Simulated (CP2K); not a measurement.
# Inner-shell spectrum of isocyanoacetylene

Aim: the absorption lines of gas-phase isocyanoacetylene (C K and N K edges), atom by atom, and how they depend on functional, basis and the core-level correction.

Method: linear-response TDDFT with core-valence separation, all-electron GAPW, in CP2K 2026.2.

**1. Starting point**

Bond lengths: C1–N2 1.170 Å, N2–C3 1.464 Å, C3–C4 1.201 Å, C4–H5 1.065 Å. Angles: C1–N2–C3 180.0°, N2–C3–C4 180.0°, C3–C4–H5 180.0°.

**2. Relaxing the start structure**

The start structure is a rough guess, built from the bonding pattern.

File run.inp:

```
&GLOBAL
  PROJECT mol
  RUN_TYPE GEO_OPT
  PRINT_LEVEL LOW
  PREFERRED_DIAG_LIBRARY SCALAPACK
&END GLOBAL
&MOTION
  &GEO_OPT
    OPTIMIZER BFGS
    MAX_ITER 60
    MAX_FORCE 6.0E-4
    MAX_DR 6.0E-3
    RMS_DR 3.0E-3
  &END GEO_OPT
&END MOTION
&FORCE_EVAL
  &DFT
    BASIS_SET_FILE_NAME BASIS_MOLOPT_UZH
    POTENTIAL_FILE_NAME POTENTIAL_UZH
    CHARGE 0
    &MGRID
      CUTOFF 320
      REL_CUTOFF 40
    &END MGRID
    &SCF
      EPS_SCF 1.0E-6
      MAX_SCF 60
    &END SCF
    &XC
      &XC_FUNCTIONAL PBE
      &END XC_FUNCTIONAL
    &END XC
  &END DFT
  &SUBSYS
    &CELL
      ABC 12 12 12
      PERIODIC XYZ
    &END CELL
    &TOPOLOGY
      &CENTER_COORDINATES
      &END CENTER_COORDINATES
    &END TOPOLOGY
    &COORD
      C     2.286600   -0.074700   -1.027200
      N     1.219600   -0.039800   -0.547900
      C    -0.115200    0.003800    0.051700
      C    -1.210000    0.039500    0.543500
      H    -2.181100    0.071200    0.979800
    &END COORD
    &KIND C
      BASIS_SET TZV2P-MOLOPT-PBE-GTH-q4
      POTENTIAL GTH-PBE-q4
    &END KIND
    &KIND N
      BASIS_SET TZV2P-MOLOPT-PBE-GTH-q5
      POTENTIAL GTH-PBE-q5
    &END KIND
    &KIND H
      BASIS_SET TZV2P-MOLOPT-PBE-GTH-q1
      POTENTIAL GTH-PBE-q1
    &END KIND
  &END SUBSYS
&END FORCE_EVAL
```

Command:

```bash
$ OMP_NUM_THREADS=2 cp2k.psmp -i run.inp -o run.out
```

Numbers of over 12 decimals in the logs are rounded to 6 here.

What it wrote:

```text
 [... set-up and first SCF ...]
    16 DIIS/Diag.  0.49E-06    1.1     0.00000099       -27.4280120579 -3.80E-12
  *** SCF run converged in    16 steps ***
  Electronic density on regular grids:        -18.0000000000       -0.0000000000
  Core density on regular grids:               17.9999999987       -0.0000000013
  Total charge density on r-space grids:       -0.0000000013
  Total charge density g-space grids:          -0.0000000013
  Overlap energy of the core charge distribution:               2.08006e-05
[...]
Total charge density on r-space grids:       -0.0000000011
  Total charge density g-space grids:          -0.0000000011
  Overlap energy of the core charge distribution:               1.51982e-05
  Self energy of the core charge distribution:                -66.248965
  Core Hamiltonian energy:                                     19.901426
  Hartree energy:                                              26.776625
  Exchange-correlation energy:                                 -7.875559
  Total energy:                                               -27.446458
 ENERGY| Total FORCE_EVAL ( QS ) energy [hartree]            -27.446458
```

The job ended after 3.2 min (2 threads of Arm Neoverse V1, shared host; peak memory 0.98 GiB).

The optimisation converged. Bond lengths (Å): C1–N2 1.195, N2–C3 1.308, C3–C4 1.214, C–H 1.070.

**3. C K edge, PBEh(45%), aug-cc-pVTZ**

One atom of each bonding pattern is excited: C1 (bonded to N), C3 (bonded to C and N) and C4 (bonded to C and H).

File run.inp:

```
&GLOBAL
  PROJECT mol
  RUN_TYPE ENERGY
  PRINT_LEVEL LOW
  PREFERRED_DIAG_LIBRARY SCALAPACK
&END GLOBAL
&FORCE_EVAL
  &DFT
    BASIS_SET_FILE_NAME EMSL_BASIS_SETS
    POTENTIAL_FILE_NAME POTENTIAL
    AUTO_BASIS RI_XAS MEDIUM
    CHARGE 0
    &MGRID
      CUTOFF 300
      REL_CUTOFF 50
      NGRIDS 5
    &END MGRID
    &QS
      METHOD GAPW
    &END QS
    &POISSON
      PERIODIC NONE
      PSOLVER WAVELET
    &END POISSON
    &SCF
      SCF_GUESS ATOMIC
      EPS_SCF 1.0E-07
      MAX_SCF 60
    &END SCF
    &XC
      &XC_FUNCTIONAL
        &HYB_GGA_XC_PBEH
          _BETA 0.45
        &END HYB_GGA_XC_PBEH
      &END XC_FUNCTIONAL
      &HF
        FRACTION 0.45
        &MEMORY
          MAX_MEMORY 4800
        &END MEMORY
      &END HF
    &END XC
    &XAS_TDP
      &DONOR_STATES
        DEFINE_EXCITED BY_INDEX
        ATOM_LIST 1 3 4
        STATE_TYPES 1s 1s 1s
        N_SEARCH 4
        LOCALIZE
      &END DONOR_STATES
      TAMM_DANCOFF T
      N_EXCITED 30
      GRID C 150 200
      &KERNEL
        RI_REGION 3
        &XC_FUNCTIONAL
          &HYB_GGA_XC_PBEH
            _BETA 0.45
          &END HYB_GGA_XC_PBEH
        &END XC_FUNCTIONAL
        &EXACT_EXCHANGE
          FRACTION 0.45
        &END EXACT_EXCHANGE
      &END KERNEL
    &END XAS_TDP
    &LOCALIZE
    &END LOCALIZE
  &END DFT
  &SUBSYS
    &CELL
      ABC 13 13 13
      PERIODIC NONE
    &END CELL
    &TOPOLOGY
      &CENTER_COORDINATES
      &END CENTER_COORDINATES
    &END TOPOLOGY
    &COORD
      C     2.226349   -0.078885   -0.995305
      N     1.136184   -0.040855   -0.507380
      C    -0.057149    0.000628    0.025805
      C    -1.164467    0.041267    0.520857
      H    -2.140917    0.077844    0.956022
    &END COORD
    &KIND C
      BASIS_SET aug-cc-pVTZ
      POTENTIAL ALL
    &END KIND
    &KIND N
      BASIS_SET aug-cc-pVTZ
      POTENTIAL ALL
    &END KIND
    &KIND H
      BASIS_SET aug-cc-pVTZ
      POTENTIAL ALL
    &END KIND
  &END SUBSYS
&END FORCE_EVAL
```

What it wrote:

```text
[banner, memory and clock lines left out]
 [... set-up lines ...]
 [... banner ...]
 TOTAL NUMBERS AND MAXIMUM NUMBERS
  Total number of            - Atomic kinds:                                   3
                             - Atoms:                                          5
                             - Shell sets:                                    61
                             - Shells:                                        65
                             - Primitive Cartesian functions:                 99
                             - Cartesian basis functions:                    245
                             - Spherical basis functions:                    207
  Maximum angular momentum of the orbital basis functions:                     3
 SCF PARAMETERS         Density guess:                                    ATOMIC
                        max_scf:                                              60
                        max_scf_history:                                       0
                        max_diis:                                              4
                        eps_scf:                                        1.00E-07
                        eps_scf_history:                                0.00E+00
                        eps_diis:                                       1.00E-01
                        eps_eigval:                                     1.00E-05
                        level_shift [a.u.]:                             0.000000
                        Mixing method:                           DIRECT_P_MIXING
                        No outer SCF
 Extrapolation method: initial_guess
 Number of electrons:                                                         26
 Number of occupied orbitals:                                                 13
 Number of molecular orbitals:                                                13
 Number of orbital functions:                                                207
 Number of independent orbital functions:                                    207
 SCF WAVEFUNCTION OPTIMIZATION
  Step     Update method      Time    Convergence         Total energy    Change
     1 P_Mix/Diag. 0.40E+00   18.2     1.10446251      -170.2145061958 -1.70E+02
     2 P_Mix/Diag. 0.40E+00    3.3     0.57718223      -169.7746239768  4.40E-01
     3 P_Mix/Diag. 0.40E+00    3.4     0.33788619      -169.5774907446  1.97E-01
     4 P_Mix/Diag. 0.40E+00    3.4     0.20450672      -169.4847536135  9.27E-02
     5 P_Mix/Diag. 0.40E+00    3.4     0.12386689      -169.4387097974  4.60E-02
     6 P_Mix/Diag. 0.40E+00    3.4     0.07516974      -169.4146721144  2.40E-02
     7 DIIS/Diag.  0.32E-02    3.4     0.04659575      -169.4015931872  1.31E-02
     8 DIIS/Diag.  0.41E-03    3.3     0.00070788      -169.3840167940  1.76E-02
     9 DIIS/Diag.  0.16E-03    3.3     0.00037261      -169.3840171152 -3.21E-07
    10 DIIS/Diag.  0.13E-03    3.3     0.00006828      -169.3840171828 -6.76E-08
    11 DIIS/Diag.  0.40E-04    3.4     0.00001324      -169.3840171921 -9.28E-09
    12 DIIS/Diag.  0.28E-05    3.3     0.00000140      -169.3840171937 -1.59E-09
    13 DIIS/Diag.  0.13E-05    3.3     0.00000063      -169.3840171937 -8.33E-12
    14 DIIS/Diag.  0.38E-06    3.3     0.00000009      -169.3840171937 -1.42E-12
  *** SCF run converged in    14 steps ***
  Electronic density on regular grids:        -18.7408323290        7.2591676710
  Core density on regular grids:               26.0000000000       -0.0000000000
  Hard and soft densities (Lebedev):         -143.8363886227     -136.5772219879
  Total Rho_soft + Rho1_hard - Rho1_soft      -25.9999989637
  Total charge density (r-space):               0.0000010363
  Total Rho_soft + Rho0_soft (g-space):         0.0000010002
  Overlap energy of the core charge distribution:               6.62892e-05
  Self energy of the core charge distribution:               -136.548291
  Core Hamiltonian energy:                                    -29.326564
  Hartree energy:                                              52.913839
  Exchange-correlation energy:                                 -4.932779
  Hartree-Fock Exchange energy:                               -10.049702
  GAPW| Exc from hard and soft atomic rho1:                    -8.175744
  GAPW| local Eh = 1 center integrals:                        -33.264843
  Total energy:                                              -169.384017
  !===========================================================================!
  !                              XAS TDP                                      !
  !    Starting TDDFPT driven X-rays absorption spectroscopy calculations     !
  !===========================================================================!
  # Create and initialize the XAS_TDP environment
 LOCALIZE| The spread relative to a set of orbitals is computed
 LOCALIZE| Orbitals to be localized: Those with index between          1 and        4
 LOCALIZE| Spread defined by the Berry phase operator
 LOCALIZE| Optimal unitary transformation generated by Jacobi algorithm
  XAS_TDP| Reference calculation: Restricted Closed-Shell Kohn-Sham
  XAS_TDP| Tamm-Dancoff Approximation (TDA): On
  XAS_TDP| Transition Dipole Representation: VELOCITY
  XAS_TDP| EPS_PGF_XAS: 1.0E-05 (= EPS_PGF_ORB)
  XAS_TDP| EPS_FILTER: 1.0E-10
  XAS_TDP| Radial Grid(s) Info: Kind,  na,  nr
                                   C, 150, 200
  XAS_TDP| RI Region's Radius:  3.00 Ang
  XAS_TDP| XC Kernel Functional(s) used for the kernel:
 [... set-up lines ...]
  XAS_TDP| Exact Exchange Kernel: Yes
  EXACT_EXCHANGE| Scale: 0.450
  EXACT_EXCHANGE| Potential : Coulomb
  EXACT_EXCHANGE| EPS_SCREENING: 1.0E-08
  XAS_TDP| Overlap matrix occupation:  1.00
  # Localizing core orbitals for better identification
    Spread Functional     sum_in -w_i ln(|z_in|^2)    sum_in w_i(1-|z_in|^2)
                          sum_in w_i(1-|z_in|^2)/n
    Initial Spread (Berry) :                 0.3798613038        0.3794586620
                                             0.0948646655
    Localization by iterative Jacobi rotation
    Localization  for spin   1 converged in      2 iterations
    Spread Functional     sum_in -w_i ln(|z_in|^2)    sum_in w_i(1-|z_in|^2)
                          sum_in w_i(1-|z_in|^2)/n
    Total Spread (Berry) :                   0.3668200610        0.3664473537
                                             0.0916118384
  # Diagonalize localized MOs wrt the KS matrix in the subspace of each excited
    atom for better donor state identification.
  # Assign the relevant subset of the    4  lowest energy MOs to excited atoms
                    Associated    Associated        Distance to   MO spread (Ang^2)
  Spin  MO index    atom index     atom kind    MO center (Ang)   -w_i ln(|z_ij|^2)
     1         2             1             C          4.243E-04           2.757E-02
     1         3             3             C          1.843E-04           2.763E-02
     1         4             4             C          2.806E-05           2.763E-02
  # Integrating the xc kernel on the atomic grids ...
      Excited atom, natoms in RI_REGION:
                 1                    3
                 3                    5
                 4                    4
  # Computing the RI 3-center Coulomb integrals ...
  # Computing the RI 3-center Exchange integrals for batch    1(/   2) of 2 atoms of kind: C
  # Start of calculations for donor state of type 1s for atom   3 of kind C
    The following localized MO(s) have been associated with the donor state(s)
    based on the overlap with the components of a minimal STO basis:
                                             Spin   MO index     overlap(sum)
                                                1          3          1.01833
    The next best overlap for spin 1 is 0.00000 for MO with index    1
    Mulliken population analysis retricted to the associated MO(s) yields:
                                                  Spin  MO index     charge
                                                     1         3      1.021
    Calculations done:
    First singlet XAS excitation energy (eV):                282.512938
  # Start of calculations for donor state of type 1s for atom   4 of kind C
    The following localized MO(s) have been associated with the donor state(s)
    based on the overlap with the components of a minimal STO basis:
                                             Spin   MO index     overlap(sum)
                                                1          4          1.01854
    The next best overlap for spin 1 is 0.00000 for MO with index    1
    Mulliken population analysis retricted to the associated MO(s) yields:
                                                  Spin  MO index     charge
                                                     1         4      1.021
    Calculations done:
    First singlet XAS excitation energy (eV):                281.249811
  # Computing the RI 3-center Exchange integrals for batch    2(/   2) of 1 atoms of kind: C
  # Start of calculations for donor state of type 1s for atom   1 of kind C
    The following localized MO(s) have been associated with the donor state(s)
    based on the overlap with the components of a minimal STO basis:
                                             Spin   MO index     overlap(sum)
                                                1          2          1.01924
    The next best overlap for spin 1 is 0.00000 for MO with index    1
    Mulliken population analysis retricted to the associated MO(s) yields:
                                                  Spin  MO index     charge
                                                     1         2      1.022
    Calculations done:
    First singlet XAS excitation energy (eV):                280.982056
  !===========================================================================!
  !     End of TDDFPT driven X-rays absorption spectroscopy calculations      !
  !===========================================================================!
 ENERGY| Total FORCE_EVAL ( QS ) energy [hartree]           -169.384017
```

Elapsed: 83 s, on 2 threads; peak memory 2.5 GiB.

207 basis functions. The leading line of an atom is its first one with 35 % of the strongest within 2.5 eV of its lowest line over the strength cut. The first lines with a strength over 0.0015, states within 0.01 eV together:

| atom | energy (eV) | states | strength, one atom |
| --- | --- | --- | --- |
| C1 (bonded to N) | 280.98 | 2 | 0.1468 |
|  | 287.54 | 2 | 0.0048 |
|  | 288.14 | 2 | 0.0043 |
|  | 289.31 | 1 | 0.0021 |
|  | 289.39 | 2 | 0.0087 |
|  | 290.01 | 1 | 0.0057 |
|  | 290.49 | 1 | 0.0103 |
| C3 (bonded to C and N) | 282.51 | 2 | 0.0770 |
|  | 286.62 | 2 | 0.0461 |
|  | 287.50 | 1 | 0.0103 |
|  | 288.83 | 1 | 0.0082 |
|  | 288.93 | 2 | 0.0128 |
|  | 289.12 | 1 | 0.0022 |
|  | 291.13 | 3 | 0.0184 |
| C4 (bonded to C and H) | 281.25 | 2 | 0.0948 |
|  | 284.61 | 1 | 0.0060 |
|  | 285.28 | 1 | 0.0061 |
|  | 286.14 | 2 | 0.0140 |
|  | 286.60 | 2 | 0.0016 |
|  | 288.05 | 2 | 0.0113 |
|  | 288.53 | 1 | 0.0111 |

On this uncorrected scale the thresholds (GW2X ionisation energy less its shift, from the run below) lie at C1 288.2, C3 288.1 and C4 287.0 eV; lines above them are discretised continuum.

Broadened with Gaussians of full width 0.5 eV, alike atoms added (oscillator strength per eV; rows of zeros left out):

| E (eV) | sum | C1 | C3 | C4 |
| --- | --- | --- | --- | --- |
| 280.25 | 0.001 | 0.001 | 0.000 | 0.000 |
| 280.50 | 0.022 | 0.022 | 0.000 | 0.000 |
| 280.75 | 0.163 | 0.152 | 0.000 | 0.011 |
| 281.00 | 0.361 | 0.273 | 0.000 | 0.088 |
| 281.25 | 0.302 | 0.125 | 0.000 | 0.177 |
| 281.50 | 0.105 | 0.015 | 0.000 | 0.090 |
| 281.75 | 0.012 | 0.000 | 0.000 | 0.012 |
| 282.00 | 0.008 | 0.000 | 0.008 | 0.000 |
| 282.25 | 0.067 | 0.000 | 0.067 | 0.000 |
| 282.50 | 0.144 | 0.000 | 0.144 | 0.000 |
| 282.75 | 0.078 | 0.000 | 0.078 | 0.000 |
| 283.00 | 0.011 | 0.000 | 0.011 | 0.000 |
| 284.25 | 0.003 | 0.000 | 0.000 | 0.003 |
| 284.50 | 0.010 | 0.000 | 0.000 | 0.010 |
| 284.75 | 0.010 | 0.000 | 0.000 | 0.010 |
| 285.00 | 0.007 | 0.000 | 0.000 | 0.007 |
| 285.25 | 0.011 | 0.000 | 0.000 | 0.011 |
| 285.50 | 0.007 | 0.000 | 0.000 | 0.007 |
| 285.75 | 0.008 | 0.000 | 0.002 | 0.006 |
| 286.00 | 0.025 | 0.000 | 0.004 | 0.021 |
| 286.25 | 0.045 | 0.001 | 0.021 | 0.024 |
| 286.50 | 0.086 | 0.002 | 0.074 | 0.009 |
| 286.75 | 0.075 | 0.001 | 0.071 | 0.003 |
| 287.00 | 0.021 | 0.001 | 0.019 | 0.002 |
| 287.25 | 0.017 | 0.004 | 0.012 | 0.001 |
| 287.50 | 0.031 | 0.009 | 0.021 | 0.001 |
| 287.75 | 0.027 | 0.008 | 0.011 | 0.008 |
| 288.00 | 0.033 | 0.008 | 0.003 | 0.022 |
| 288.25 | 0.033 | 0.007 | 0.002 | 0.024 |
| 288.50 | 0.042 | 0.002 | 0.008 | 0.032 |
| 288.75 | 0.059 | 0.001 | 0.032 | 0.025 |
| 289.00 | 0.051 | 0.007 | 0.038 | 0.006 |
| 289.25 | 0.033 | 0.019 | 0.014 | 0.001 |
| 289.50 | 0.021 | 0.018 | 0.003 | 0.000 |
| 289.75 | 0.013 | 0.010 | 0.003 | 0.001 |
| 290.00 | 0.020 | 0.013 | 0.003 | 0.004 |
| 290.25 | 0.031 | 0.017 | 0.002 | 0.012 |
| 290.50 | 0.043 | 0.026 | 0.001 | 0.016 |
| 290.75 | 0.058 | 0.041 | 0.007 | 0.010 |
| 291.00 | 0.076 | 0.045 | 0.029 | 0.002 |
| 291.25 | 0.046 | 0.016 | 0.029 | 0.000 |
| 291.50 | 0.016 | 0.002 | 0.008 | 0.007 |
| 291.75 | 0.038 | 0.002 | 0.001 | 0.036 |
| 292.00 | 0.055 | 0.007 | 0.000 | 0.048 |
| 292.25 | 0.028 | 0.008 | 0.000 | 0.020 |
| 292.50 | 0.011 | 0.003 | 0.000 | 0.008 |
| 292.75 | 0.003 | 0.000 | 0.000 | 0.003 |
| 293.00 | 0.001 | 0.000 | 0.000 | 0.000 |
| 293.25 | 0.005 | 0.000 | 0.005 | 0.000 |
| 293.50 | 0.019 | 0.000 | 0.019 | 0.000 |
| 293.75 | 0.023 | 0.002 | 0.021 | 0.000 |
| 294.00 | 0.016 | 0.007 | 0.006 | 0.002 |

(Continued in part 2 of 3.)

[Banner, clock and machine lines of the logs are left out without a mark of their own.]

[Logs are printed without paths, hosts, clocks, repeated set-up lines and the standing remarks that a program may print on its own settings, such as how far it seeks lower states.]

[Hosts, paths, dates, database ids (printed as entryN), source tags and the programs' standing remarks are cut or masked in the printed files.]
